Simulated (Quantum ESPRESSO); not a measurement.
# CdS (F-43m): phonons against volume, part 2 of 9

Wanted: mode Grüneisen parameters of CdS and a free-energy fit over volumes.

Quantum ESPRESSO 7.5; DFT PBE+D3(BJ), scalar-relativistic, plane waves, GBRV ultrasoft pseudopotentials.

So far. Step 2 (Probe on a coarse mesh): The start is under 0.61 GPa at this level and looks like an insulator or semiconductor on this mesh.

## (3) Finding the static equilibrium

Phonons are second derivatives about a minimum, so cell and atoms are relaxed first, inside the symmetry of the start.

Input file relax.in:

```
 &control
    calculation='vc-relax',
    prefix='x',
    outdir='./tmp',
    pseudo_dir='./pseudo',
    tprnfor=.true.,
    tstress=.true.,
    forc_conv_thr=2.0d-05,
    etot_conv_thr=1.0d-07,
    nstep=40,
 /
 &system
    ibrav=0,
    nat=2,
    ntyp=2,
    ecutwfc=40.0,
    ecutrho=240.0,
    occupations='fixed',
    nbnd=11,
    vdw_corr='grimme-d3',
    dftd3_version=4,
    dftd3_threebody=.false.,
 /
 &electrons
    conv_thr=1.0d-11,
    mixing_beta=0.7,
    electron_maxstep=100,
 /
 &ions
 /
 &cell
    press_conv_thr=0.1,
 /
ATOMIC_SPECIES
 Cd    112.4140  Cd.upf
 S      32.0600  S.upf
CELL_PARAMETERS angstrom
     0.000000000    2.916500000    2.916500000
     2.916500000    0.000000000    2.916500000
     2.916500000    2.916500000    0.000000000
ATOMIC_POSITIONS crystal
 Cd     0.000000000   0.000000000   0.000000000
 S      0.250000000   0.250000000   0.250000000
K_POINTS automatic
 8 8 8 0 0 0
```

The run is started by

```console
OMP_NUM_THREADS=1 mpirun -n 8 pw.x -nk 8 -in relax.in > relax.out
```

The program printed:

```text
[banner, memory and clock lines left out]
Program PWSCF v.7.5

     Message from routine setup:
     using ibrav=0 with symmetry is DISCOURAGED, use correct ibrav instead

     G-vector sticks info

     bravais-lattice index     =            0
     lattice parameter (alat)  =       7.7943  a.u.
     unit-cell volume          =     334.8209 (a.u.)^3
     number of atoms/cell      =            2
     number of atomic types    =            2
     number of electrons       =        18.00
     number of Kohn-Sham states=           11
     kinetic-energy cutoff     =      40.0000  Ry
     charge density cutoff     =     240.0000  Ry
     scf convergence threshold =      1.0E-11
     mixing beta               =       0.7000
     number of iterations used =            8  plain     mixing
     energy convergence thresh.=      1.0E-07
     force convergence thresh. =      2.0E-05
     press convergence thresh. =      1.0E-01
     Exchange-correlation=  SLA  PW   PBX  PBC
                           (   1   4   3   4   0   0   0)
     nstep                     =           40

     celldm(1)=   7.794277  celldm(2)=   0.000000  celldm(3)=   0.000000
     celldm(4)=   0.000000  celldm(5)=   0.000000  celldm(6)=   0.000000

     crystal axes: (cart. coord. in units of alat)
               a(1) = (   0.000000   0.707107   0.707107 )
               a(2) = (   0.707107   0.000000   0.707107 )
               a(3) = (   0.707107   0.707107   0.000000 )

     reciprocal axes: (cart. coord. in units 2 pi/alat)
               b(1) = ( -0.707107  0.707107  0.707107 )
               b(2) = (  0.707107 -0.707107  0.707107 )
               b(3) = (  0.707107  0.707107 -0.707107 )

     PseudoPot. # 1 for Cd read from file:
     ./pseudo/Cd.upf
     Pseudo is Ultrasoft + core correction, Zval = 12.0
     Using radial grid of  889 points,  6 beta functions with:
                l(1) =   0
                l(2) =   0
                l(3) =   1
                l(4) =   1
                l(5) =   2
                l(6) =   2
     Q(r) pseudized with  6 coefficients,  rinner =    1.000   1.000   1.000
                                                       1.000   1.000

     PseudoPot. # 2 for S  read from file:
     ./pseudo/S.upf
     Pseudo is Ultrasoft + core correction, Zval =  6.0
     Using radial grid of  907 points,  6 beta functions with:
                l(1) =   0
                l(2) =   0
                l(3) =   1
                l(4) =   1
                l(5) =   2
                l(6) =   2
     Q(r) pseudized with  8 coefficients,  rinner =    1.300   1.300   1.300
                                                       1.300   1.300

     atomic species   valence    mass     pseudopotential
     Cd               12.00   112.41400     Cd( 1.00)
     S                 6.00    32.06000     S ( 1.00)

     24 Sym. Ops. (no inversion) found

   Cartesian axes

     site n.     atom                  positions (alat units)
         1        Cd     tau(   1) = (   0.0000000   0.0000000   0.0000000  )
         2        S      tau(   2) = (   0.3535534   0.3535534   0.3535534  )

     DFT-D3 Dispersion Correction (no 3-body):
       Reference C6 values for interpolation:

         atom   Coordination number   C6
         S          0.000           268.01
         S          0.995           261.99
         S          1.990           251.62
         Cd         0.000           936.38
         Cd         1.954           526.90

       Values used:

         atom   Coordination number  R0_AB[au]  C6      C8
         Cd         4.296            3.271    526.90  49267.81
         S          3.901            3.128    251.62  12327.25

         Molecular C6 ( Ry / a.u.^6 ) =      1503.56

     number of k points=    29
                       cart. coord. in units 2pi/alat
        k(    1) = (   0.0000000   0.0000000   0.0000000), wk =   0.0039062
        k(    2) = (   0.0883883   0.0883883  -0.0883883), wk =   0.0312500
        k(    3) = (   0.1767767   0.1767767  -0.1767767), wk =   0.0312500
        k(    4) = (   0.2651650   0.2651650  -0.2651650), wk =   0.0312500
        k(    5) = (  -0.3535534  -0.3535534   0.3535534), wk =   0.0156250
        k(    6) = (   0.1767767   0.0000000   0.0000000), wk =   0.0234375
        k(    7) = (   0.2651650   0.0883883  -0.0883883), wk =   0.0937500
        k(    8) = (   0.3535534   0.1767767  -0.1767767), wk =   0.0937500
        k(    9) = (  -0.2651650  -0.4419417   0.4419417), wk =   0.0937500
        k(   10) = (  -0.1767767  -0.3535534   0.3535534), wk =   0.0937500
        k(   11) = (  -0.0883883  -0.2651650   0.2651650), wk =   0.0937500
        k(   12) = (   0.0000000  -0.1767767   0.1767767), wk =   0.0468750
        k(   13) = (   0.3535534   0.0000000   0.0000000), wk =   0.0234375
        k(   14) = (   0.4419417   0.0883883  -0.0883883), wk =   0.0937500
        k(   15) = (  -0.1767767  -0.5303301   0.5303301), wk =   0.0937500
        k(   16) = (  -0.0883883  -0.4419417   0.4419417), wk =   0.0937500
[...]
Dense  grid:    20875 G-vectors     FFT dimensions: (  40,  40,  40)

     Smooth grid:    11575 G-vectors     FFT dimensions: (  32,  32,  32)

     Check: negative core charge=   -0.000002

     Initial potential from superposition of free atoms

     starting charge      17.4999, renormalised to      18.0000

     negative rho (up, down):  2.330E-02 0.000E+00
     Starting wfcs are   13 randomized atomic wfcs

     per-process dynamical memory:    35.4 Mb

     Self-consistent Calculation

     iteration #  1     ecut=    40.00 Ry     beta= 0.70
     Davidson diagonalization with overlap
     ethr =  1.00E-02,  avg # of iterations =  3.0

     Threshold (ethr) on eigenvalues was too large:
     Diagonalizing with lowered threshold

     Davidson diagonalization with overlap
     ethr =  5.97E-04,  avg # of iterations =  2.0

     negative rho (up, down):  2.250E-02 0.000E+00

     total energy              =    -138.90981837 Ry
     estimated scf accuracy    <       0.11102842 Ry

     iteration #  2     ecut=    40.00 Ry     beta= 0.70
     Davidson diagonalization with overlap
     ethr =  6.17E-04,  avg # of iterations =  2.2

     negative rho (up, down):  2.317E-02 0.000E+00

     total energy              =    -138.94789969 Ry
     estimated scf accuracy    <       0.06241867 Ry

     iteration #  3     ecut=    40.00 Ry     beta= 0.70
     Davidson diagonalization with overlap
     ethr =  3.47E-04,  avg # of iterations =  2.0

     negative rho (up, down):  2.338E-02 0.000E+00

     total energy              =    -138.95948036 Ry
[...]
Cd         4.260            3.271    526.90  49267.81
         S          3.884            3.128    251.62  12327.25

         Molecular C6 ( Ry / a.u.^6 ) =      1503.56

     number of k points=    29
                       cart. coord. in units 2pi/alat
[...]
k(   22) = (   0.3521845   0.1760923   0.0000000), wk =   0.0937500
        k(   23) = (  -0.2641384  -0.4402307   0.6163229), wk =   0.1875000
        k(   24) = (  -0.1760923  -0.3521845   0.5282768), wk =   0.0937500
        k(   25) = (  -0.1760923  -0.5282768   0.7043690), wk =   0.0937500
        k(   26) = (  -0.0880461  -0.4402307   0.6163229), wk =   0.1875000
        k(   27) = (   0.0000000  -0.3521845   0.5282768), wk =   0.0937500
        k(   28) = (  -0.7043690   0.1760923  -0.0000000), wk =   0.0468750
        k(   29) = (  -0.7043690   0.3521845  -0.0000000), wk =   0.0234375

     Dense  grid:    21331 G-vectors     FFT dimensions: (  40,  40,  40)

     Smooth grid:    11575 G-vectors     FFT dimensions: (  32,  32,  32)

     Check: negative core charge=   -0.000002

     Initial potential from superposition of free atoms

     starting charge      17.4999, renormalised to      18.0000

[...]
Starting wfcs are   13 randomized atomic wfcs

     per-process dynamical memory:    38.8 Mb

     Self-consistent Calculation

[...]
total energy              =    -138.96004965 Ry
[...]
iteration #  7     ecut=    40.00 Ry     beta= 0.70
     Davidson diagonalization with overlap
     ethr =  6.95E-09,  avg # of iterations =  4.9

[...]
total energy              =    -138.96005062 Ry
     estimated scf accuracy    <       0.00000056 Ry

     iteration #  8     ecut=    40.00 Ry     beta= 0.70
     Davidson diagonalization with overlap
     ethr =  3.13E-09,  avg # of iterations =  2.1

[...]
total energy              =    -138.96005081 Ry
     estimated scf accuracy    <       0.00000003 Ry

     iteration #  9     ecut=    40.00 Ry     beta= 0.70
     Davidson diagonalization with overlap
     ethr =  1.62E-10,  avg # of iterations =  5.0

     negative rho (up, down):  2.341E-02 0.000E+00

     total energy              =    -138.96005084 Ry
     estimated scf accuracy    <          4.3E-09 Ry

     iteration # 10     ecut=    40.00 Ry     beta= 0.70
     Davidson diagonalization with overlap
     ethr =  2.42E-11,  avg # of iterations =  2.5

     negative rho (up, down):  2.341E-02 0.000E+00

     total energy              =    -138.96005084 Ry
     estimated scf accuracy    <          7.7E-10 Ry

     iteration # 11     ecut=    40.00 Ry     beta= 0.70
     Davidson diagonalization with overlap
     ethr =  4.30E-12,  avg # of iterations =  3.5

     negative rho (up, down):  2.341E-02 0.000E+00

     total energy              =    -138.96005084 Ry
     estimated scf accuracy    <          8.6E-12 Ry

     iteration # 12     ecut=    40.00 Ry     beta= 0.70
     Davidson diagonalization with overlap
     ethr =  1.00E-13,  avg # of iterations =  6.3

     negative rho (up, down):  2.341E-02 0.000E+00

     total energy              =    -138.96005084 Ry
     estimated scf accuracy    <          2.2E-13 Ry

     iteration # 13     ecut=    40.00 Ry     beta= 0.70
     Davidson diagonalization with overlap
     ethr =  1.00E-13,  avg # of iterations =  1.0

     negative rho (up, down):  2.341E-02 0.000E+00

     total energy              =    -138.96005084 Ry
     estimated scf accuracy    <          1.9E-13 Ry

     iteration # 14     ecut=    40.00 Ry     beta= 0.70
     Davidson diagonalization with overlap
     ethr =  1.00E-13,  avg # of iterations =  1.0

     negative rho (up, down):  2.341E-02 0.000E+00

     End of self-consistent calculation

          k = 0.0000 0.0000 0.0000 (  1459 PWs)   bands (ev):

[...]
k = 0.0880 0.0880-0.0880 (  1438 PWs)   bands (ev):

[...]
k = 0.1761 0.1761-0.1761 (  1441 PWs)   bands (ev):

[...]
k = 0.2641 0.2641-0.2641 (  1441 PWs)   bands (ev):

[...]
k = 0.1761 0.0000-0.0000 (  1439 PWs)   bands (ev):

[...]
k = 0.2641 0.0880-0.0880 (  1442 PWs)   bands (ev):

[...]
k = 0.3522 0.1761-0.1761 (  1440 PWs)   bands (ev):

[...]
k = 0.0000-0.1761 0.1761 (  1432 PWs)   bands (ev):

[...]
k = 0.3522 0.0000-0.0000 (  1427 PWs)   bands (ev):

[...]
k = 0.4402 0.0880-0.0880 (  1438 PWs)   bands (ev):

[...]
k =-0.1761-0.5283 0.5283 (  1456 PWs)   bands (ev):

[...]
k =-0.0880-0.4402 0.4402 (  1456 PWs)   bands (ev):

[...]
k = 0.0000-0.3522 0.3522 (  1456 PWs)   bands (ev):

[...]
k = 0.5283-0.0000 0.0000 (  1451 PWs)   bands (ev):

[...]
k =-0.0880-0.6163 0.6163 (  1447 PWs)   bands (ev):

[...]
k = 0.0000-0.5283 0.5283 (  1448 PWs)   bands (ev):

[...]
k =-0.7044-0.0000 0.0000 (  1428 PWs)   bands (ev):

[...]
k = 0.3522 0.1761 0.0000 (  1438 PWs)   bands (ev):

    -6.5225  -2.0740  -2.0483  -1.8881  -1.7205  -1.6688   2.6967   4.1151
     4.7345   9.2588  10.8599

          k =-0.2641-0.4402 0.6163 (  1450 PWs)   bands (ev):

    -6.4045  -2.0390  -2.0139  -1.7913  -1.6951  -1.4437   1.8475   3.6748
     4.4318   9.7244  11.2415

          k =-0.1761-0.3522 0.5283 (  1452 PWs)   bands (ev):

    -6.3562  -2.0342  -1.9975  -1.7523  -1.7018  -1.2483   1.4058   3.5678
     4.2731   9.7989  11.2985

          k =-0.1761-0.5283 0.7044 (  1442 PWs)   bands (ev):

    -6.3575  -1.9865  -1.9597  -1.8499  -1.6715  -1.4027   1.9160   3.5566
     3.9157   9.8835  10.2837

          k =-0.0880-0.4402 0.6163 (  1453 PWs)   bands (ev):

    -6.3104  -1.9919  -1.9428  -1.7938  -1.6953  -1.1843   1.6043   3.1550
     3.7891  10.1994  10.8914

          k = 0.0000-0.3522 0.5283 (  1451 PWs)   bands (ev):

    -6.3298  -2.0057  -1.9665  -1.7687  -1.7136  -1.2186   1.6560   3.0771
     4.0478  10.3346  11.1674

          k =-0.7044 0.1761-0.0000 (  1450 PWs)   bands (ev):

    -6.2908  -1.9752  -1.9066  -1.8245  -1.6685  -1.2022   1.5846   3.4226
     3.4671   9.7503  10.2641

          k =-0.7044 0.3522-0.0000 (  1448 PWs)   bands (ev):

    -6.2916  -1.9679  -1.9481  -1.7652  -1.7207  -1.1167   1.6118   3.2404
     3.3195  10.8287  10.9171

     highest occupied, lowest unoccupied level (ev):     5.4809    6.5704

!    total energy              =    -138.96005084 Ry
     estimated scf accuracy    <          2.7E-14 Ry

     The total energy is the sum of the following terms:
     one-electron contribution =     -38.87849966 Ry
     hartree contribution      =      32.84864900 Ry
     xc contribution           =     -47.86975171 Ry
     ewald contribution        =     -85.01596037 Ry
     DFT-D3 Dispersion         =      -0.04448810 Ry

     convergence has been achieved in  14 iterations

     negative rho (up, down):  2.341E-02 0.000E+00

     Forces acting on atoms (cartesian axes, Ry/au):

     atom    1 type  1   force =     0.00000000   -0.00000000   -0.00000000
     atom    2 type  2   force =    -0.00000000    0.00000000    0.00000000

     Total force =     0.000000     Total SCF correction =     0.000000

     Computing stress (Cartesian axis) and pressure

     negative rho (up, down):  2.341E-02 0.000E+00
          total   stress  (Ry/bohr**3)                   (kbar)     P=        0.34
   0.00000232   0.00000000  -0.00000000            0.34        0.00       -0.00
  -0.00000000   0.00000232   0.00000000           -0.00        0.34        0.00
   0.00000000   0.00000000   0.00000232            0.00        0.00        0.34

     XML data file, charge density, pseudopotentials, collected wavefunctions
```

Wall time 16 s (8 MPI ranks of Intel Xeon at 2.70GHz, shared host).

Relaxation path:

```csv
step,energy less that of the first step (eV),largest force (eV/Å),volume (Å³)
1,0.0000,0.0000,49.62
2,-0.0007,0.0000,49.80
3,-0.0012,0.0000,50.01
4,-0.0013,0.0000,50.20
5,-0.0013,0.0000,50.20
6,-0.0021,0.0000,50.20
```

```csv
"conventional cell, symmetrised",before,after,change
a (Å),5.833,5.856,+0.4 %
b (Å),5.833,5.856,+0.4 %
c (Å),5.833,5.856,+0.4 %
volume (Å³/atom),24.81,25.10,+1.2 %
```

The relaxed structure:

```cif
data_structure
_symmetry_space_group_name_H-M 'P 1'
_symmetry_Int_Tables_number 1
_cell_length_a 4.1406
_cell_length_b 4.1406
_cell_length_c 4.1406
_cell_angle_alpha 60.000
_cell_angle_beta 60.000
_cell_angle_gamma 60.000
_cell_volume 50.20
loop_
_atom_site_label
_atom_site_type_symbol
_atom_site_fract_x
_atom_site_fract_y
_atom_site_fract_z
_atom_site_occupancy
Cd1 Cd 0.00000 0.00000 0.00000 1
S2 S 0.25000 0.25000 0.25000 1
```

This step gave:

* volume per atom: 25.10 Å³
* pressure: 0.034 GPa
* gap on the k-mesh: 1.090 eV

After the last step pw.x solved the final cell once more on a basis chosen for it, which moves the energy without moving the atoms.

(Continued in part 3 of 9.)

[Logs are printed without paths, hosts, clocks, repeated set-up lines and the standing remarks that a program may print on its own settings, such as how far it seeks lower states.]

[Hosts, paths, dates, database ids (printed as entryN), source tags and the programs' standing remarks are cut or masked in the printed files.]

[A step with changed settings may run another functional than the one named; its input shows which.]

[Of the runs on displaced cells, only some may be shown.]
